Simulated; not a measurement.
# The honeycomb AlN bilayer (AB) under a gate, part 2 of 4

How does the honeycomb AlN bilayer (AB) take up charge from its gate?

Plane-wave DFT, PBE-D3(BJ), built-in PAW.

So far. Step 2 (Relaxing the slab): The lattice constant a goes from 3.130 to 3.134 Å.

## (3) Gated layer, added electrons 0, start network

The slab is cut off from its images along the normal. A charged sheet stands for each gate, the layer takes the opposite charge, and a barrier ahead of the sheet keeps electrons from leaking to it. The uncharged case sets the zero; a dense mesh is needed because few carriers fill a small part of the zone.

The cell differs from the one that the last finished run ended in (c 37.400 → 35.934 Å).

File input.yaml:

```yaml
crystal:
  lattice:
    - [3.1339907617, 0.0, 0.0]
    - [-1.5669953808, 2.7141156149, 0.0]
    - [0.0, 0.0, 35.9339117793]
  atoms:
    - { symbol: "N", position: [0.6666666667, 0.3333333333, 0.4619591683] }
    - { symbol: Al, position: [0.3333333333, 0.6666666667, 0.462949008] }
    - { symbol: "N", position: [0.0, 0.0, 0.5380408317] }
    - { symbol: Al, position: [0.6666666667, 0.3333333333, 0.535832041] }
  periodic: [true, true, false]
  symmetry: { detect: true }
kpoints:
  mp_grid: { grid: [54, 54, 1] }
  band_path:
    path: [[0, 0, 0], [0.5, 0, 0], [0.33333333, 0.33333333, 0], [0, 0, 0]]
    npoints: 16
hamiltonian:
  xc: pbe
  dispersion: d3bj
scf:
  occupations: { method: fermi_dirac, width: 0.02585 }
  convergence: { dr2_threshold: 1.0e-10 }
output:
  forces: true
  eigenvalues: true
  dos: { projected: true, e_range: [-3, 3], de: 0.01 }
  write_potential: true
  write_density: true
  volumetric_format: npy
  elf: true
external_charges:
  - { charge: 0, barrier: 10, axis: 3, height: 22.834, sigma: 0.25 }
```

Launch:

```sh
$ dft run input.yaml --threads 4 --pin off --max-ram 8192MiB --backend cpu --events-out ev --progress --plain --runs-dir out
```

Numbers of over 12 decimals in the logs are rounded to 6 here.

The program printed:

```text
[...]
Crystal: 4 atoms, lattice volume = 305.654 Å³
Basis set: ecut = 420 eV, 5917 PW (Γ), exchange–correlation on 48×48×486 points (8 copies of the dense FFT grid, shifted against one another)
Bands: 12, of which v1, the nominal top of the filled ones, is band 8 counted from 1 (7 counted from 0)
Symmetry: 6 space group operations
[...]
k-points: 271 of 2916 (time reversal used)
[...]
SCF iter   1: F=—  HF=-1847.205687 eV  |F-HF|=—  |Δ(HF+E_count)|=         —  Δρ=1.16e-3  dr2=2.34e-2  ethr=1.77e-3  ⟨swp⟩=13.0  Hψ=38101  notcnv=0
[...]
SCF iter   9: F=-1847.202957 eV  HF=-1847.202957 eV  |F-HF|=2.35e-10  |Δ(HF+E_count)|=   1.04e-8  Δρ=2.23e-7  dr2=8.69e-11  ethr=1.00e-12  ⟨swp⟩=13.4  Hψ=34007  notcnv=0
SCF 1 converged in 9 iterations: F = -1847.202957 eV  dr2 = 8.69e-11
  Residual-converged pass: ⟨swp⟩=1.0  Hψ=4355  notcnv=0  max |occ|·‖R‖ = 7.1e-9 eV (tolerance 1.0e-8 eV)  dr2=8.69e-11  dr2_onsite=9.24e-12  max |Δocc| = 0.0e0
[...]
NSCF: frozen V_eff on 49 k-points
[...]
SCF converged after 9 iterations
Free energy (F): -1847.202957 eV
[...]
Internal energy: -1847.202957 eV  (E = F + TS)
E sigma→0 (E₀):  -1847.202957 eV
Fermi energy:    -3.936744 eV
[...]
--- Forces (eV/Å), atoms and charges each counted from 1 ---
  atom   1  N     -0.00000000    -0.00000000     0.00012743
  atom   2  Al     0.00000000     0.00000000    -0.00081871
  atom   3  N     -0.00000000    -0.00000000     0.00336214
  atom   4  Al     0.00000000     0.00000000    -0.00960522
  external charge   1     0.00000000     0.00000000     0.00692909
  max |Σ_I F_I| component, the external charges' with the atoms': 5.27e-6 eV/Å
--- Band table (eV; the first three rows and the last of 271) ---
  k-point 0: bands = [... 4 lower, -6.7404, -6.4521, -5.9805, -5.9805, -2.6575, -0.8656, -0.2434, 0.2248]
  k-point 1: bands = [... 4 lower, -6.7435, -6.4393, -5.9985, -5.9831, -2.6410, -0.8580, -0.2361, 0.2333]
  k-point 2: bands = [... 4 lower, -6.7527, -6.4124, -6.0497, -5.9911, -2.5932, -0.8352, -0.2145, 0.2584]
  k-point 270: bands = [... 4 lower, -9.2589, -8.7913, -6.2548, -5.3316, -0.6276, 1.4828, 1.7994, 2.7954]
```

Elapsed: 44 s, on 4 threads of Arm Neoverse V1, shared host; peak memory 1.3 GiB.

In the SCF lines HF is the Harris–Foulkes energy and dr2 the Hartree energy of the density residual, in eV; the loop may stop once dr2 is under the threshold and the program's other checks hold. Hψ counts applications of the Hamiltonian.

This step gave:

```
gap on the k-mesh                                                                   : 2.660 eV
gap along the path                                                                  : 2.660 eV
smallest direct gap along the path                                                  : 3.323 eV
gap, the smaller of path and mesh                                                   : 2.660 eV
potential beyond the upper barrier and gate, less the barrier, from the Fermi level : 4.392 eV
```

Running mean over a fixed 2.5 Å (it still follows the layers) of the planar mean; beyond a gate it holds the 10 eV model barrier. Table of electron's electrostatic potential energy less the Fermi level by z:

z (Å), electron's electrostatic potential energy less the Fermi level (eV) and a bar from the least value:
```
        4        3.5 #############
        5        3.5 #############
        6        3.5 #############
        7        3.5 #############
        8        3.5 #############
        9        3.5 #############
       10        3.5 #############
       11        3.5 #############
       12        3.5 #############
       13        3.5 #############
       14        3.3 #############
       15        1.2 ##########
       16       -4.3 #
       17       -5.2 
       18       -4.2 ##
       19       -4.7 #
       20       -3.2 ###
       21        2.6 ############
       22        6.0 #################
       23       10.0 #######################
       24       13.8 #############################
       25       14.4 ##############################
       26       14.4 ##############################
       27       14.4 ##############################
       28       14.4 ##############################
       29       14.4 ##############################
       30       14.4 ##############################
       31       14.4 ##############################
       32       14.4 ##############################
```

The density of states has structure finer than the step of the table below, so its rows give means over 0.1 eV, whole bins alone (the curve runs from -3 to 3 eV). Peaks (eV: height): -2.74: 6.79, -2.46: 3.84, -2.25: 3.46, -1.51: 7.73, -1.39: 9.87.

Density of states against energy, zero at the Fermi level of the run, which the smearing sets inside the gap; means over each step:

energy (eV), density of states (states/eV a cell) and a bar:
```
     -2.9       3.30 ################
     -2.8       3.40 #################
     -2.7       4.06 ####################
     -2.6       2.65 #############
     -2.5       2.62 #############
     -2.4       1.88 #########
     -2.3       1.40 #######
     -2.2       2.22 ###########
     -2.1       1.89 #########
     -2.0       0.93 #####
     -1.9       0.97 #####
     -1.8       1.12 #####
     -1.7       1.36 #######
     -1.6       2.29 ###########
     -1.5       6.13 ##############################
     -1.4       4.78 #######################
     -1.3       0.00 
     -1.2       0.00 
     -1.1       0.00 
     -1.0       0.00 
     -0.9       0.00 
     -0.8       0.00 
     -0.7       0.00 
     -0.6       0.00 
     -0.5       0.00 
     -0.4       0.00 
     -0.3       0.00 
     -0.2       0.00 
     -0.1       0.00 
      0.0       0.00 
      0.1       0.00 
      0.2       0.00 
      0.3       0.00 
      0.4       0.00 
      0.5       0.00 
      0.6       0.00 
      0.7       0.00 
      0.8       0.00 
      0.9       0.00 
      1.0       0.00 
      1.1       0.00 
      1.2       0.00 
      1.3       0.11 #
      1.4       0.17 #
      1.5       0.18 #
      1.6       0.19 #
      1.7       0.21 #
      1.8       0.22 #
      1.9       0.24 #
      2.0       0.25 #
      2.1       0.27 #
      2.2       0.29 #
      2.3       0.30 #
      2.4       0.32 ##
      2.5       0.34 ##
      2.6       0.36 ##
      2.7       0.98 #####
      2.8       1.13 ######
      2.9       1.23 ######
```

Projected DOS per atom over height of the atomic layer and energy from the Fermi level. Layers: AlN AlN from below.

Values in states/eV, 22 rows by 2 columns, each cell a mean:
```
0.36 0.16
0.15 0.07
0.08 0.04
0.07 0.04
0.06 0.03
0.05 0.03
0.01 0.01
0.00 0.00
0.00 0.00
0.00 0.00
0.00 0.00
0.00 0.00
0.00 0.00
0.00 0.00
0.00 0.00
0.02 0.09
0.53 1.72
0.21 0.38
0.16 0.53
0.22 0.64
0.49 0.99
0.77 0.90
```
Columns: height of the atomic layer (Å) from 16.6 to 19.3; rows upwards: energy from the Fermi level (eV) from -2.98 to 2.97.

The electronic bands at the labelled points (eV, zero at the Fermi level of the run, which the smearing sets inside the gap):

```csv
point,band 5,band 6,band 7,band 8,band 9,band 10,band 11,band 12
Γ,-2.80,-2.52,-2.04,-2.04,1.28,3.07,3.69,4.16
halfway,-3.89,-3.23,-2.41,-1.82,2.89,3.92,4.78,5.05
M,-3.59,-2.79,-2.74,-1.56,2.65,3.99,5.39,5.68
halfway,-4.51,-3.71,-2.56,-1.47,3.09,4.66,5.96,6.23
K,-5.32,-4.85,-2.32,-1.39,3.31,5.42,5.74,6.73
halfway,-3.89,-3.54,-2.86,-1.67,3.32,4.17,4.95,5.29
Γ,-2.80,-2.52,-2.04,-2.04,1.28,3.07,3.69,4.16
```

The electronic bands as a text plot (rows in eV, shown from -7.0 to 4.2 only):

```
    3.9 |++++++ ++++++++++++++++                ++++  +++ +++++++
    3.5 |+  ++++     +++             +++++++++++   +++   ++++   +
    3.0 |+++       ++   ++++    +++++                 +      ++++
    2.5 |       +++         ++++                       +++
    2.1 |    +++                                          ++
    1.6 |  ++                                               +++
    1.1 |++                                                    ++
    0.7 |
    0.2 |
   -0.3 |
   -0.7 |
   -1.2 |                            ************
   -1.7 |          ******************            ******
   -2.1 |**********                    *****           **********
   -2.6 |****      ********************     ***       ***   *****
   -3.1 | **********     ****  ***             ******* *********
   -3.5 |   *** *** ************  **            **********  *
   -4.0 |      *   **           **  *        *** ******  ***
   -4.5 |       ***               *****     *  **      **
   -4.9 |    ********                * ***** **     ********
   -5.4 |****      *****              *******   ******      *****
   -5.9 |            *  **        ***** **   *** ***
   -6.3 |             *** ********   ************
   -6.8 |                ************
         Γ                   M           K                      Γ
```

Electrostatic potential energy in the ca plane at fractional y = 0.333, with atoms of N and Al within 0.2 Å of it. With pseudopotentials it is smooth inside the atoms' cores, unlike the true potential.

Ten even steps from '0' (-22 eV) to '9' (10 eV), each cell a mean:
```
66666666666666666666532456541013566666789999
66666666666666666666300045410210356666789999
66666666666666666666200035401430356666789999
66666666666666666666400055410110456666789999
66666666666666666666543455542123566666789999
66666666666666666665432345655455666666789999
66666666666666666665422245665556666666789999
66666666666666666665533455655445666666789999
```
Columns run along c (16.0 Å, from fractional 0.24 to 0.69 of the cell; values clipped at the 3rd and 97th percentile), rows up along a (3.1 Å). Atoms in or near the plane, at fractional coordinates: N at (0.46, 0.67), Al at (0.54, 0.67).

ELF in the ca plane at fractional y = 0.333, with atoms of N and Al within 0.2 Å of it. It is the smooth field of the valence electrons, not physical close to the nuclei.

Values, 5 rows by 16 columns, each cell a mean:
```
0.00 0.00 0.00 0.00 0.00 0.04 0.31 0.75 0.76 0.29 0.30 0.36 0.11 0.01 0.00 0.00
0.00 0.00 0.00 0.00 0.00 0.06 0.38 0.68 0.54 0.38 0.04 0.07 0.07 0.01 0.00 0.00
0.00 0.00 0.00 0.00 0.00 0.04 0.31 0.75 0.76 0.29 0.27 0.34 0.10 0.01 0.00 0.00
0.00 0.00 0.00 0.00 0.00 0.01 0.11 0.39 0.40 0.19 0.66 0.60 0.17 0.01 0.00 0.00
0.00 0.00 0.00 0.00 0.00 0.01 0.11 0.38 0.39 0.19 0.66 0.60 0.18 0.01 0.00 0.00
```
Columns run along c (16.0 Å, from fractional 0.24 to 0.69 of the cell), rows up along a (3.1 Å). Atoms in or near the plane, at fractional coordinates: N at (0.46, 0.67), Al at (0.54, 0.67).

Valence density in the ca plane at fractional y = 0.333, with atoms of N and Al within 0.2 Å of it. It is the smooth field of the valence electrons, not physical close to the nuclei.

Values in e/Å³, 5 rows by 16 columns, each cell a mean:
```
0.0 0.0 0.0 0.0 0.0 0.0 0.0 0.7 1.1 0.2 0.2 0.2 0.0 0.0 0.0 0.0
0.0 0.0 0.0 0.0 0.0 0.0 0.1 1.5 2.4 0.2 0.1 0.1 0.0 0.0 0.0 0.0
0.0 0.0 0.0 0.0 0.0 0.0 0.0 0.8 1.2 0.2 0.2 0.2 0.0 0.0 0.0 0.0
0.0 0.0 0.0 0.0 0.0 0.0 0.0 0.2 0.2 0.1 0.4 0.3 0.0 0.0 0.0 0.0
0.0 0.0 0.0 0.0 0.0 0.0 0.0 0.2 0.2 0.1 0.4 0.3 0.0 0.0 0.0 0.0
```
Columns run along c (16.0 Å, from fractional 0.24 to 0.69 of the cell), rows up along a (3.1 Å). Atoms in or near the plane, at fractional coordinates: N at (0.46, 0.67), Al at (0.54, 0.67).

The gap, the smaller of path and mesh, is 2.660 eV.

## (4) Gated layer, added electrons 1×10¹³ per cm²

Edit input.yaml of step 3 so:

```diff
@@ -12,2 +12,3 @@
   symmetry: { detect: true }
+total_charge: -0.008506
 kpoints:
@@ -26,3 +27,2 @@
   eigenvalues: true
-  dos: { projected: true, e_range: [-3, 3], de: 0.01 }
   write_potential: true
@@ -30,4 +30,4 @@
   volumetric_format: npy
-  elf: true
 external_charges:
   - { charge: 0, barrier: 10, axis: 3, height: 22.834, sigma: 0.25 }
+  - { charge: 0.008506, axis: 3, height: 24.334, sigma: 0.5 }
```

The program printed:

```text
[...]
Crystal: 4 atoms, lattice volume = 305.654 Å³
Basis set: ecut = 420 eV, 5917 PW (Γ), exchange–correlation on 48×48×486 points (8 copies of the dense FFT grid, shifted against one another)
Bands: 13, of which v1, the nominal top of the filled ones, is band 8 counted from 1 (7 counted from 0)
Symmetry: 6 space group operations
[...]
k-points: 271 of 2916 (time reversal used)
[...]
SCF iter   1: F=—  HF=-1853.740131 eV  |F-HF|=—  |Δ(HF+E_count)|=         —  Δρ=7.33e-2  dr2=2.18e1  ethr=3.10e-3  ⟨swp⟩=15.1  Hψ=44425  notcnv=0
[...]
SCF iter  13: F=-1847.226664 eV  HF=-1847.226664 eV  |F-HF|=7.32e-11  |Δ(HF+E_count)|=  8.94e-10  Δρ=1.89e-7  dr2=8.64e-11  ethr=1.00e-12  ⟨swp⟩=23.6  Hψ=48429  notcnv=0
SCF 1 converged in 13 iterations: F = -1847.226664 eV  dr2 = 8.64e-11
[...]
SCF converged after 13 iterations
Free energy (F): -1847.226664 eV
[...]
Internal energy: -1847.226371 eV  (E = F + TS)
E sigma→0 (E₀):  -1847.226518 eV
Entropy (-TS):   -0.000292 eV (-0.073 meV/atom)
Fermi energy:    -2.306020 eV
[...]
--- Forces (eV/Å), atoms and charges each counted from 1 ---
  atom   1  N     -0.00000000    -0.00000000     0.03658812
  atom   2  Al     0.00000000     0.00000000    -0.03931915
  atom   3  N     -0.00000000    -0.00000000     0.06121864
  atom   4  Al     0.00000000     0.00000000    -0.06571493
  external charge   1     0.00000000     0.00000000     0.00799865
  external charge   2     0.00000000     0.00000000    -0.00076897
  max |Σ_I F_I| component, the external charges' with the atoms': 2.36e-6 eV/Å
--- Band table (eV; the first three rows and the last of 271) ---
  k-point 0: bands = [... 4 lower, -6.4131, -6.1641, -5.6998, -5.6998, -2.3577, -0.5831, 0.0765, 0.5387, ... 1 higher]
  k-point 1: bands = [... 4 lower, -6.4162, -6.1503, -5.7177, -5.7024, -2.3412, -0.5756, 0.0838, 0.5470, ... 1 higher]
  k-point 2: bands = [... 4 lower, -6.4254, -6.1228, -5.7682, -5.7103, -2.2928, -0.5533, 0.1056, 0.5715, ... 1 higher]
  k-point 270: bands = [... 4 lower, -8.9763, -8.5028, -5.9332, -5.0545, -0.3158, 1.7367, 2.1304, 3.1279, ... 1 higher]
```

The job ended after 56 s (4 threads; peak memory 1.3 GiB).

This step gave:

```
energy at zero smearing                                                             : -1847.2265 eV
potential beyond the upper barrier and gate, less the barrier, from the Fermi level : 2.379 eV
```

The electronic bands at the labelled points (eV, zero at the Fermi level):

```csv
point,band 5,band 6,band 7,band 8,band 9,band 10,band 11,band 12
Γ,-4.11,-3.86,-3.39,-3.39,-0.05,1.72,2.38,2.84
halfway,-5.23,-4.53,-3.76,-3.16,1.58,2.55,3.43,3.72
M,-4.90,-4.11,-4.09,-2.91,1.32,2.69,4.05,4.30
halfway,-5.82,-5.05,-3.87,-2.82,1.76,3.35,4.59,4.89
K,-6.67,-6.20,-3.63,-2.75,1.99,4.04,4.44,5.43
halfway,-5.22,-4.86,-4.21,-3.01,2.01,2.83,3.53,3.98
Γ,-4.11,-3.86,-3.39,-3.39,-0.05,1.72,2.38,2.84
```

Force by atom:

```csv
atom,x (eV/Å),y (eV/Å),z (eV/Å),size
N1,0.0000,0.0000,0.0366,0.0366
Al2,0.0000,0.0000,-0.0393,0.0393
N3,0.0000,0.0000,0.0612,0.0612
Al4,0.0000,0.0000,-0.0657,0.0657
```

Against the uncharged case this takes +2.01 V.

## (5) Gated layer, added electrons 3×10¹³ per cm²

Edit input.yaml of step 4 so:

```diff
@@ -12,3 +12,3 @@
   symmetry: { detect: true }
-total_charge: -0.008506
+total_charge: -0.025518
 kpoints:
@@ -32,2 +32,2 @@
   - { charge: 0, barrier: 10, axis: 3, height: 22.834, sigma: 0.25 }
-  - { charge: 0.008506, axis: 3, height: 24.334, sigma: 0.5 }
+  - { charge: 0.025518, axis: 3, height: 24.334, sigma: 0.5 }
```

The program printed:

```text
[...]
Crystal: 4 atoms, lattice volume = 305.654 Å³
Basis set: ecut = 420 eV, 5917 PW (Γ), exchange–correlation on 48×48×486 points (8 copies of the dense FFT grid, shifted against one another)
Bands: 13, of which v1, the nominal top of the filled ones, is band 8 counted from 1 (7 counted from 0)
Symmetry: 6 space group operations
[...]
k-points: 271 of 2916 (time reversal used)
[...]
--- Band table (eV; the first three rows and the last of 271) ---
  k-point 0: bands = [... 4 lower, -5.7665, -5.5921, -5.1397, -5.1397, -1.7697, -0.0046, 0.7207, 1.1889, ... 1 higher]
  k-point 1: bands = [... 4 lower, -5.7696, -5.5752, -5.1573, -5.1423, -1.7529, 0.0024, 0.7281, 1.1968, ... 1 higher]
  k-point 2: bands = [... 4 lower, -5.7790, -5.5459, -5.2066, -5.1501, -1.7036, 0.0232, 0.7504, 1.2201, ... 1 higher]
  k-point 270: bands = [... 4 lower, -8.4129, -7.9268, -5.2971, -4.5020, 0.3015, 2.2387, 2.7840, 3.7828, ... 1 higher]
[key lines of the parts left out:]
SCF converged after 12 iterations
Free energy (F): -1847.256505 eV
Fermi energy:    -1.607260 eV
```

The job ended after 54 s (4 threads; peak memory 1.3 GiB).

Against the uncharged case this takes +3.46 V.

## (6) Gated layer, added electrons 6×10¹³ per cm²

Edit input.yaml of step 5 so:

```diff
@@ -12,3 +12,3 @@
   symmetry: { detect: true }
-total_charge: -0.025518
+total_charge: -0.051036
 kpoints:
@@ -32,2 +32,2 @@
   - { charge: 0, barrier: 10, axis: 3, height: 22.834, sigma: 0.25 }
-  - { charge: 0.025518, axis: 3, height: 24.334, sigma: 0.5 }
+  - { charge: 0.051036, axis: 3, height: 24.334, sigma: 0.5 }
```

The program printed:

```text
[...]
Crystal: 4 atoms, lattice volume = 305.654 Å³
Basis set: ecut = 420 eV, 5917 PW (Γ), exchange–correlation on 48×48×486 points (8 copies of the dense FFT grid, shifted against one another)
Bands: 13, of which v1, the nominal top of the filled ones, is band 8 counted from 1 (7 counted from 0)
Symmetry: 6 space group operations
[...]
k-points: 271 of 2916 (time reversal used)
[...]
--- Band table (eV; the first three rows and the last of 271) ---
  k-point 0: bands = [... 4 lower, -4.8265, -4.7503, -4.3079, -4.3079, -0.9300, 0.8079, 1.6413, 2.1476, ... 1 higher]
  k-point 1: bands = [... 4 lower, -4.8297, -4.7238, -4.3252, -4.3105, -0.9129, 0.8142, 1.6489, 2.1548, ... 1 higher]
  k-point 2: bands = [... 4 lower, -4.8393, -4.6920, -4.3729, -4.3181, -0.8630, 0.8328, 1.6716, 2.1765, ... 1 higher]
  k-point 270: bands = [... 4 lower, -7.5776, -7.0722, -4.3699, -3.6819, 1.2031, 2.9753, 3.7317, 4.7281, ... 1 higher]
[key lines of the parts left out:]
SCF converged after 12 iterations
Free energy (F): -1847.259893 eV
Fermi energy:    -0.618744 eV
```

Elapsed: 52 s, on 4 threads; peak memory 1.4 GiB; 3.5 min of CPU time.

The electronic bands at the labelled points (eV, zero at the Fermi level):

```csv
point,band 5,band 6,band 7,band 8,band 9,band 10,band 11,band 12
Γ,-4.21,-4.13,-3.69,-3.69,-0.31,1.43,2.26,2.77
halfway,-5.49,-4.64,-4.05,-3.42,1.42,2.12,3.09,3.65
M,-5.02,-4.37,-4.26,-3.20,1.09,2.57,3.78,3.84
halfway,-5.95,-5.31,-4.03,-3.11,1.55,3.17,4.18,4.60
K,-6.96,-6.45,-3.75,-3.06,1.82,3.59,4.35,5.35
halfway,-5.42,-4.98,-4.50,-3.27,1.90,2.40,3.02,3.99
Γ,-4.21,-4.13,-3.69,-3.69,-0.31,1.43,2.26,2.77
```

Against the uncharged case this takes +5.49 V.

[end of part 2 of 4]

[Logs are printed without paths, hosts, clocks, repeated set-up lines and the standing remarks that a program may print on its own settings, such as how far it seeks lower states.]

[Hosts, paths, dates, database ids (printed as entryN), source tags and the programs' standing remarks are cut or masked in the printed files.]

[Maps of the electrostatic potential energy from the program leave out the sawtooth potential of an applied field or a dipole correction, so their vacuum need not be flat; planar profiles and work functions include it.]
